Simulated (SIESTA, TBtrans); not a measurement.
# 5 layers of MgO(001) between ordered CoFe, Fe at both faces (100) leads (relaxed at zero bias, lead layers held): electron transport, part 4 of 5

Aim: how much does the transmission of 5 layers of MgO(001) between ordered CoFe, Fe at both faces (100) leads (relaxed at zero bias, lead layers held) hang on the level of theory, and what does each level cost? The current runs along the third cell vector; the first and last atoms are layers of the leads.

SIESTA 5.4.2 and TBtrans 5.4.2; PBE, numerical atomic orbitals (DZP), PseudoDojo norm-conserving files converted to PSML; other levels are named step by step (the session's first sound run).

So far. Step 3 (The electrode): SIESTA lists orbital radii in bohr. The longest on the lead's atoms, 6.58 bohr, is 3.48 Å, so two such orbitals overlap up to 6.96 Å; the nearest atoms of layers two apart are 10.20 Å apart. The projectors of the pseudopotentials let the Hamiltonian reach a little farther than the overlap. Step 4 (Self-consistent junction, 0 V, case PBE, DZP, periodic): This run is periodic; the leads' self-energies come in only at the next step.

### 5. Transmission at zero bias, case PBE, DZP, periodic

This step: PBE, numerical atomic orbitals (DZP), PseudoDojo norm-conserving files converted to PSML; Hamiltonian of the periodic cell between leads' self-energies (TBtrans 5.4.2).

With the Hamiltonian fixed, the transmission follows on an energy grid along the real axis; no further self-consistency is needed.

Input file TBT.fdf:

```
TS.Voltage 0 eV
TBT.HS DEV.TSHS
%block TBT.k
  18 0 0 0.0
  0 18 0 0.0
  0 0 1 0.0
%endblock TBT.k
%block TBT.Contour.line
  from -1.02 eV to 1.02 eV
  delta 0.04 eV
  method mid-rule
%endblock TBT.Contour.line
TBT.T.Bulk true
TBT.DOS.Gf true
TBT.T.Eig 0
TBT.Elecs.Eta 0.0001 eV
%include DEV.fdf
```

The run is started by

```sh
OMP_NUM_THREADS=1 mpirun -n 4 tbtrans TBT.fdf > periodic.tbt0.out
```

Log:

```text
[set-up: chosen lines alone; mixer, timer, moment and ruler lines and repeats of a warning are left out throughout]
                           *  WELCOME TO TBtrans  *
reinit: Reading from file TBT.fdf
reinit: System Label: DEV
tbt: Number of transport k-points = 164
tbt: Electronic temperature (reference)             =  300.0000 K
tbt: No applied bias
tbt:           >> Electrodes <<
tbt: >> Left
tbt:   Chemical shift                               =    0.000000 eV
tbt:   Electronic temperature                       =  300.000000 K
tbt:   Electrode self-energy imaginary Eta          =  0.1000E-03 eV
tbt: >> Right
tbt:   Chemical shift                               =    0.000000 eV
tbt:   Electronic temperature                       =  300.000000 K
tbt:   Electrode self-energy imaginary Eta          =  0.1000E-03 eV
ts:              >> TBtrans contour <<
 Left principal cell is perfect!
 Right principal cell is perfect!
Region (15): [A]-device
  [ 7 -- 21 ]
  [ 1 -- 6 ]
  [ 22 -- 27 ]
  [ 18 -- 21 ]
Region (4): [TRI] device region
tbt: [memory] sum of electrode and sparse: 10.614 MB
tbt: Estimated file size of DEV.TBT_UP.nc: 13.922 MB
[...]
Currents (ensure entire Fermi function window):
Left -> Right, V [V] / I [A]:  0.00000     V /  0.00000     A
Left -> Right, V [V] / P [W]:  0.00000     V /  0.00000     W
[...]
tbt: Estimated file size of DEV.TBT_DN.nc: 13.922 MB
[...]
Currents (ensure entire Fermi function window):
Left -> Right, V [V] / I [A]:  0.00000     V /  0.00000     A
Left -> Right, V [V] / P [W]:  0.00000     V /  0.00000     W
```

Run time: 10 min. Hardware: 4 MPI ranks of Arm Neoverse V1, shared host; peak memory 0.3 GiB.

Numbers from this step:

* transmission of spin up: 7.47e-4
* transmission of spin down: 3.18e-6
* open channels, spin up: 1.157
* open channels, spin down: 0.7736
* conductance: 3.76e-4 G₀
* conductance per area: 3.57e11 S/m²

Each spin. The transmission by energy, zero at the Fermi level:

```csv
energy (eV),up,down
-1.000,3.3e-5,6.0e-6
-0.960,2.1e-5,6.7e-6
-0.880,2.7e-4,5.5e-6
-0.840,6.3e-4,6.1e-6
-0.800,7.5e-4,6.5e-6
-0.760,8.8e-4,4.6e-6
-0.720,8.6e-4,4.5e-6
-0.680,8.4e-4,4.4e-6
-0.640,8.5e-4,3.2e-6
-0.560,8.4e-4,1.9e-6
-0.520,8.4e-4,9.5e-7
-0.440,8.2e-4,2.9e-7
-0.400,8.3e-4,2.0e-7
-0.360,8.2e-4,5.1e-7
-0.280,8.0e-4,1.8e-7
-0.240,7.9e-4,2.1e-7
-0.200,7.9e-4,7.8e-7
-0.120,7.7e-4,3.2e-6
-0.080,7.6e-4,1.7e-5
-0.040,7.5e-4,3.7e-6
0.000,7.5e-4,3.2e-6
0.040,7.4e-4,3.4e-6
0.080,7.3e-4,7.3e-6
0.120,7.3e-4,9.5e-6
0.200,7.1e-4,1.2e-5
0.240,7.1e-4,1.3e-5
0.280,7.1e-4,1.4e-5
0.360,7.0e-4,1.5e-5
0.400,7.0e-4,1.8e-5
0.440,7.0e-4,1.8e-5
0.520,7.0e-4,2.1e-5
0.560,7.0e-4,2.3e-5
0.640,7.1e-4,3.4e-5
0.680,7.2e-4,3.9e-5
0.720,7.2e-4,3.3e-5
0.800,7.4e-4,5.4e-4
0.840,7.5e-4,3.4e-4
0.880,7.6e-4,1.6e-4
0.960,7.9e-4,3.0e-4
1.000,8.1e-4,1.6e-4
```

At the mean Fermi level; k in fractions of b1, b2. Transmission by k, spin up, the first 40 of 164 rows:

```csv
k1,k2,weight,t
-0.4444,0,0.006173,4.16e-6
-0.3889,0,0.006173,3.32e-6
-0.3333,0,0.006173,2.12e-7
-0.2778,0,0.006173,6.52e-6
-0.2222,0,0.006173,3.93e-6
-0.1667,0,0.006173,5.83e-4
-0.1111,0,0.006173,0.005834
-0.05556,0,0.006173,0.02172
0,0,0.003086,0.03351
0.5,0,0.003086,7.11e-15
-0.4444,0.05556,0.006173,1.67e-6
-0.3889,0.05556,0.006173,3.70e-6
-0.3333,0.05556,0.006173,1.55e-7
-0.2778,0.05556,0.006173,2.98e-6
-0.2222,0.05556,0.006173,5.31e-6
-0.1667,0.05556,0.006173,4.00e-4
-0.1111,0.05556,0.006173,0.00378
-0.05556,0.05556,0.006173,0.01402
0,0.05556,0.006173,0.02172
0.05556,0.05556,0.006173,0.01402
0.1111,0.05556,0.006173,0.00378
0.1667,0.05556,0.006173,4.00e-4
0.2222,0.05556,0.006173,5.31e-6
0.2778,0.05556,0.006173,2.98e-6
0.3333,0.05556,0.006173,1.55e-7
0.3889,0.05556,0.006173,3.70e-6
0.4444,0.05556,0.006173,1.67e-6
0.5,0.05556,0.006173,1.27e-5
-0.4444,0.1111,0.006173,5.94e-8
-0.3889,0.1111,0.006173,8.14e-8
-0.3333,0.1111,0.006173,1.53e-8
-0.2778,0.1111,0.006173,3.67e-10
-0.2222,0.1111,0.006173,1.12e-5
-0.1667,0.1111,0.006173,1.54e-4
-0.1111,0.1111,0.006173,0.001079
-0.05556,0.1111,0.006173,0.00378
0,0.1111,0.006173,0.005834
0.05556,0.1111,0.006173,0.00378
0.1111,0.1111,0.006173,0.001079
0.1667,0.1111,0.006173,1.54e-4
```

Mulliken DOS an atom, spin up over height of the atomic layer and energy from the Fermi level.

Values in states/eV, 22 rows by 10 columns, each cell a mean:
```
0.147 0.155 0.026 0.003 0.000 0.003 0.025 0.152 0.126 0.145
0.143 0.152 0.025 0.003 0.000 0.003 0.025 0.148 0.121 0.138
0.141 0.156 0.026 0.003 0.000 0.003 0.025 0.153 0.126 0.142
0.138 0.158 0.026 0.003 0.000 0.003 0.025 0.155 0.126 0.139
0.140 0.167 0.026 0.003 0.000 0.003 0.026 0.165 0.134 0.147
0.138 0.164 0.025 0.003 0.000 0.003 0.025 0.158 0.129 0.141
0.145 0.173 0.026 0.003 0.000 0.003 0.026 0.170 0.138 0.150
0.144 0.171 0.025 0.003 0.000 0.003 0.025 0.165 0.134 0.147
0.143 0.169 0.025 0.003 0.000 0.003 0.025 0.165 0.134 0.149
0.141 0.167 0.024 0.003 0.000 0.003 0.024 0.166 0.134 0.154
0.149 0.175 0.024 0.003 0.000 0.003 0.024 0.177 0.146 0.179
0.144 0.173 0.024 0.003 0.000 0.003 0.024 0.172 0.135 0.166
0.139 0.174 0.024 0.003 0.000 0.003 0.024 0.171 0.130 0.160
0.127 0.162 0.022 0.003 0.000 0.003 0.022 0.160 0.122 0.147
0.127 0.176 0.025 0.003 0.000 0.003 0.025 0.172 0.126 0.154
0.129 0.172 0.022 0.003 0.000 0.003 0.022 0.167 0.126 0.155
0.128 0.166 0.021 0.003 0.000 0.003 0.021 0.169 0.129 0.163
0.131 0.164 0.021 0.003 0.000 0.003 0.021 0.167 0.130 0.169
0.136 0.159 0.019 0.002 0.000 0.003 0.019 0.159 0.133 0.164
0.146 0.156 0.017 0.002 0.000 0.002 0.017 0.156 0.141 0.156
0.206 0.171 0.016 0.002 0.000 0.002 0.016 0.176 0.209 0.213
0.316 0.230 0.017 0.002 0.000 0.002 0.018 0.263 0.373 0.382
```
Columns: height of the atomic layer (Å) from 9.29 to 26.6 (not evenly spaced); rows upwards: energy from the Fermi level (eV) from -1 to 1.

At the mean Fermi level; k in fractions of b1, b2. Transmission by k, spin down, the first 40 of 164 rows:

```csv
k1,k2,weight,t
-0.4444,0,0.006173,1.95e-6
-0.3889,0,0.006173,2.17e-6
-0.3333,0,0.006173,2.34e-6
-0.2778,0,0.006173,1.18e-12
-0.2222,0,0.006173,6.42e-12
-0.1667,0,0.006173,2.66e-5
-0.1111,0,0.006173,5.67e-5
-0.05556,0,0.006173,1.28e-5
0,0,0.003086,7.32e-8
0.5,0,0.003086,6.96e-7
-0.4444,0.05556,0.006173,1.69e-6
-0.3889,0.05556,0.006173,1.66e-6
-0.3333,0.05556,0.006173,4.49e-6
-0.2778,0.05556,0.006173,2.94e-13
-0.2222,0.05556,0.006173,2.57e-13
-0.1667,0.05556,0.006173,1.73e-5
-0.1111,0.05556,0.006173,1.39e-5
-0.05556,0.05556,0.006173,4.16e-7
0,0.05556,0.006173,1.28e-5
0.05556,0.05556,0.006173,4.16e-7
0.1111,0.05556,0.006173,1.39e-5
0.1667,0.05556,0.006173,1.73e-5
0.2222,0.05556,0.006173,2.57e-13
0.2778,0.05556,0.006173,2.94e-13
0.3333,0.05556,0.006173,4.49e-6
0.3889,0.05556,0.006173,1.66e-6
0.4444,0.05556,0.006173,1.69e-6
0.5,0.05556,0.006173,2.43e-6
-0.4444,0.1111,0.006173,1.36e-7
-0.3889,0.1111,0.006173,3.53e-7
-0.3333,0.1111,0.006173,3.19e-5
-0.2778,0.1111,0.006173,2.60e-13
-0.2222,0.1111,0.006173,1.96e-13
-0.1667,0.1111,0.006173,1.62e-6
-0.1111,0.1111,0.006173,4.37e-6
-0.05556,0.1111,0.006173,1.39e-5
0,0.1111,0.006173,5.67e-5
0.05556,0.1111,0.006173,1.39e-5
0.1111,0.1111,0.006173,4.37e-6
0.1667,0.1111,0.006173,1.62e-6
```

Mulliken DOS an atom, spin down over height of the atomic layer and energy from the Fermi level.

log10 of the mean of each cell in states/eV. Values, 12 rows by 10 columns:
```
 0.3  0.1 -1.6 -2.5 -3.8 -2.6 -1.7  0.0  0.1  0.2
 0.2  0.0 -1.6 -2.7 -4.0 -2.8 -1.6  0.0  0.2  0.2
 0.3  0.1 -1.6 -2.9 -4.2 -2.8 -1.6  0.1  0.3  0.3
 0.1  0.0 -1.7 -2.8 -4.1 -2.8 -1.7  0.0  0.1  0.3
-0.2  0.0 -1.8 -2.9 -4.1 -2.9 -1.7  0.0 -0.2  0.1
-0.6 -0.2 -1.9 -3.1 -4.0 -3.1 -2.0 -0.2 -0.6 -0.2
-0.8  0.0 -1.7 -3.1 -3.8 -3.3 -1.9 -0.2 -0.9 -0.5
-1.3 -0.5 -2.3 -3.8 -4.3 -3.5 -2.1 -0.4 -1.2 -1.0
-1.8 -1.1 -3.0 -4.7 -4.7 -4.4 -2.7 -1.0 -1.8 -1.3
-1.5 -1.1 -2.4 -4.3 -4.2 -4.2 -2.4 -1.2 -1.5 -1.2
-0.7 -0.9 -2.1 -3.9 -3.9 -3.9 -2.0 -0.9 -0.7 -0.9
-0.4 -0.7 -1.8 -3.6 -3.6 -3.6 -1.8 -0.7 -0.3 -0.9
```
Columns: height of the atomic layer (Å) from 9.29 to 26.6 (not evenly spaced); rows upwards: energy from the Fermi level (eV) from -1 to 1.

Each spin. Open channels of the lead against energy, zero at the Fermi level:

```csv
energy (eV),up,down
-1.000,1.20,0.986
-0.920,0.987,0.863
-0.800,0.928,0.875
-0.720,0.941,0.567
-0.600,0.978,0.210
-0.520,0.978,0.173
-0.440,1.00,0.160
-0.320,1.09,0.194
-0.240,1.11,0.299
-0.160,1.10,0.373
-0.040,1.13,0.595
0.000,1.16,0.774
0.040,1.16,0.866
0.160,1.14,1.79
0.240,1.19,2.01
0.320,1.17,2.26
0.440,1.24,2.45
0.520,1.22,2.43
0.600,1.23,2.44
0.720,1.23,2.22
0.800,1.23,2.32
0.920,1.21,1.78
1.000,1.23,1.66
```

Each spin; device region. Density of states against energy, zero at the Fermi level; read off at these points; values in states/eV:

```csv
energy (eV),up,down
-1.000,2.05,1.67
-0.960,1.38,1.72
-0.880,1.09,1.26
-0.840,0.839,1.15
-0.800,0.827,1.07
-0.720,0.845,0.510
-0.680,0.825,0.496
-0.640,0.853,0.335
-0.560,0.840,0.284
-0.520,0.843,0.172
-0.440,0.835,0.183
-0.400,0.872,0.241
-0.360,0.820,0.481
-0.320,0.935,0.271
-0.280,0.820,0.330
-0.240,0.819,0.385
-0.200,0.817,2.05
-0.120,0.886,1.56
-0.080,0.898,1.99
-0.040,0.892,1.65
0.000,0.915,1.69
0.040,0.922,1.52
0.080,0.966,2.51
0.120,0.873,2.57
0.200,0.852,3.84
0.240,0.887,4.87
0.280,0.873,4.56
0.360,0.890,5.36
0.400,0.890,5.96
0.440,0.898,6.55
0.520,0.842,7.97
0.560,0.835,8.62
0.640,0.885,7.12
0.680,0.820,7.33
0.720,0.827,6.65
0.800,0.834,7.79
0.840,0.812,6.67
0.880,0.814,7.61
0.960,0.844,9.99
1.000,0.844,5.59
```

The conductance is 3.8e-4 G0. By hand: With G0 = 2e²/h = 77.48 µS, G = 3.8e-4 × 77.48 µS = 0.0291 µS, a resistance of 34.3 MΩ a cell. Per area that is a resistance of 2.80 Ω µm². The largest transmission for spin up lies at normal incidence, 0.034. The largest transmission for spin down lies at k = (-0.11, 0.00), 5.7e-5.

### 6. The junction at zero bias, case basis SZP

This step: PBE, numerical atomic orbitals (SZP), PseudoDojo norm-conserving files converted to PSML; periodic run of the junction (SIESTA 5.4.2).

Changed here: basis SZP. A smaller basis is cheaper as a rule and a larger one more complete; the conductance shows what that is worth. The electrode was run again at this level first.

Input file DEV.fdf:

```
SystemLabel DEV
NumberOfAtoms 27
NumberOfSpecies 4
%block ChemicalSpeciesLabel
  1 27 Co
  2 26 Fe
  3 8 O
  4 12 Mg
%endblock ChemicalSpeciesLabel
LatticeConstant 1.0 Ang
%block LatticeVectors
  2.857000 0.000000 0.000000
  0.000000 2.857000 0.000000
  0.000000 0.000000 35.876000
%endblock LatticeVectors
AtomicCoordinatesFormat Ang
%block AtomicCoordinatesAndAtomicSpecies
  0.000000 0.000000 0.714250 1
  1.428500 1.428500 2.142750 2
  0.000000 0.000000 3.571250 1
  1.428500 1.428500 4.999750 2
  0.000000 0.000000 6.428250 1
  1.428500 1.428500 7.856750 2
  -0.000000 0.000000 9.287778 1
  1.428500 1.428500 10.617739 2
  1.428500 1.428500 12.859060 3
  0.000000 -0.000000 12.799607 4
  -0.000000 0.000000 15.032599 3
  1.428500 1.428500 15.034571 4
  1.428500 1.428500 17.228467 3
  0.000000 -0.000000 17.232993 4
  0.000000 -0.000000 19.415358 3
  1.428500 1.428500 19.402657 4
  1.428500 1.428500 21.588579 3
  0.000000 0.000000 21.635519 4
  1.428500 1.428500 23.837433 2
  -0.000000 0.000000 25.173951 1
  1.428500 1.428500 26.616417 2
  0.000000 0.000000 28.019250 1
  1.428500 1.428500 29.447750 2
  0.000000 0.000000 30.876250 1
  1.428500 1.428500 32.304750 2
  0.000000 0.000000 33.733250 1
  1.428500 1.428500 35.161750 2
%endblock AtomicCoordinatesAndAtomicSpecies
%block DM.InitSpin
  1 1.80
  2 2.60
  3 1.80
  4 2.60
  5 1.80
  6 2.60
  7 1.80
  8 2.60
  19 2.60
  20 1.80
  21 2.60
  22 1.80
  23 2.60
  24 1.80
  25 2.60
  26 1.80
  27 2.60
%endblock DM.InitSpin
XC.Functional GGA
XC.Authors PBE
PAO.BasisSize SZP
PAO.EnergyShift 0.01 Ry
PAO.SplitNorm 0.15
Mesh.Cutoff 300 Ry
ElectronicTemperature 300 K
Spin polarized
MaxSCFIterations 200
SCF.MustConverge true
SCF.DM.Tolerance 0.0001
SCF.H.Tolerance 0.001 eV
SCF.Mixer.Method Pulay
SCF.Mixer.Weight 0.05
SCF.Mixer.History 10
WriteMullikenPop 1
%block kgrid.MonkhorstPack
  10 0 0 0.0
  0 10 0 0.0
  0 0 2 0.0
%endblock kgrid.MonkhorstPack
%block TS.Elecs
  Left
  Right
%endblock TS.Elecs
%block TS.Elec.Left
  HS ELEC.TSHS
  DM-init bulk
  chemical-potential Left
  semi-inf-direction -A3
  electrode-position 1
  bulk true
  Eta 0.0001 eV
  Out-of-core false
  tbt.Out-of-core false
%endblock TS.Elec.Left
%block TS.Elec.Right
  HS ELEC.TSHS
  DM-init bulk
  chemical-potential Right
  semi-inf-direction +A3
  electrode-position end -1
  bulk true
  Eta 0.0001 eV
  Out-of-core false
  tbt.Out-of-core false
%endblock TS.Elec.Right
%block TS.ChemPots
  Left
  Right
%endblock TS.ChemPots
%block TS.ChemPot.Left
  mu V/2
  contour.eq
    begin
      C-Left
      T-Left
    end
%endblock TS.ChemPot.Left
%block TS.Contour.C-Left
  part circle
  from -120.0 eV + V/2 to -10 kT + V/2
  points 40
  method g-legendre
%endblock TS.Contour.C-Left
%block TS.Contour.T-Left
  part tail
  from prev to inf
  points 10
  method g-fermi
%endblock TS.Contour.T-Left
%block TS.ChemPot.Right
  mu -V/2
  contour.eq
    begin
      C-Right
      T-Right
    end
%endblock TS.ChemPot.Right
%block TS.Contour.C-Right
  part circle
  from -120.0 eV - V/2 to -10 kT - V/2
  points 40
  method g-legendre
%endblock TS.Contour.C-Right
%block TS.Contour.T-Right
  part tail
  from prev to inf
  points 10
  method g-fermi
%endblock TS.Contour.T-Right
TS.Elecs.Neglect.Principal true
TS.Contours.Eq.Pole 2.5 eV
%block TS.Contours.nEq
  neq
%endblock TS.Contours.nEq
%block TS.Contour.nEq.neq
  part line
  from -|V|/2 - 5 kT to |V|/2 + 5 kT
  delta 0.02 eV
  method mid-rule
%endblock TS.Contour.nEq.neq
Diag.ParallelOverK true
SaveElectrostaticPotential true
DM.UseSaveDM true
SolutionMethod diagon
TS.HS.Save true
```

The run is started by

```sh
OMP_NUM_THREADS=1 mpirun -n 4 siesta DEV.fdf > szp.scf0.out
```

Log:

```text
[...]
initatomlists: Number of atoms, orbitals, and projectors:     27   306   411
siesta: k-grid: Number of k-points = 116
Attempting to read DM from file... Failed...
InitMesh: MESH = 30 x 30 x 384 = 345600
[...]
iscf     Eharris(eV)        E_KS(eV)     FreeEng(eV)     dDmax    Ef(eV) dHmax(eV)
[...]
scf:   43   -74319.929910   -74319.929914   -74319.956941  0.000009 -3.255257  0.001844
   scf:   44   -74319.929917   -74319.929916   -74319.956941  0.000033 -3.255240  0.001338
   scf:   45   -74319.929932   -74319.929924   -74319.956941  0.000108 -3.255173  0.000698
   scf:   46   -74319.929922   -74319.929923   -74319.956941  0.000045 -3.255173  0.000369
[...]
SCF Convergence by DM+H criterion
max |DM_out - DM_in|         :     0.0000447150
max |H_out - H_in|      (eV) :     0.0003689991
SCF cycle converged after 46 iterations
siesta:         Total =  -74319.929923
siesta:         Fermi =      -3.255173
Job completed
```

Elapsed: 7 min, on 4 MPI ranks; peak memory 1.1 GiB.

This step gave:

- free energy: -74319.9569 eV
- Fermi energy: -3.255 eV
- orbitals: 306

Mulliken moment by element, in μB:

```csv
element,atoms,mean,spread (r.m.s.),least,largest
Co,8,1.77,0.01,1.77,1.78
Fe,9,2.97,0.05,2.92,3.07
O,5,0.02,0.02,0.00,0.04
Mg,5,-0.03,0.04,-0.07,0.01
```

The atoms farthest from the mean of their element:

```csv
atom,"x, y, z (Å)",Mulliken moment (μB)
Fe19,"1.43, 1.43, 23.84",3.07
Fe8,"1.43, 1.43, 10.62",3.06
Fe21,"1.43, 1.43, 26.62",2.92
Fe6,"1.43, 1.43, 7.86",2.92
Mg10,"0.00, 0.00, 12.80",-0.07
Mg18,"0.00, 0.00, 21.64",-0.07
Mg16,"1.43, 1.43, 19.40",0.01
Mg12,"1.43, 1.43, 15.03",0.01
```

The largest force on an atom between the electrode layers is 0.43 eV/Å.

(Part 4 of 5 ends here.)

[Logs are printed without paths, hosts, clocks, repeated set-up lines and the standing remarks that a program may print on its own settings, such as how far it seeks lower states.]

[Hosts, paths, dates, database ids (printed as entryN), source tags and the programs' standing remarks are cut or masked in the printed files.]

[The hand estimate by Mott's formula is printed only where it lies within 25 % of the full integral.]
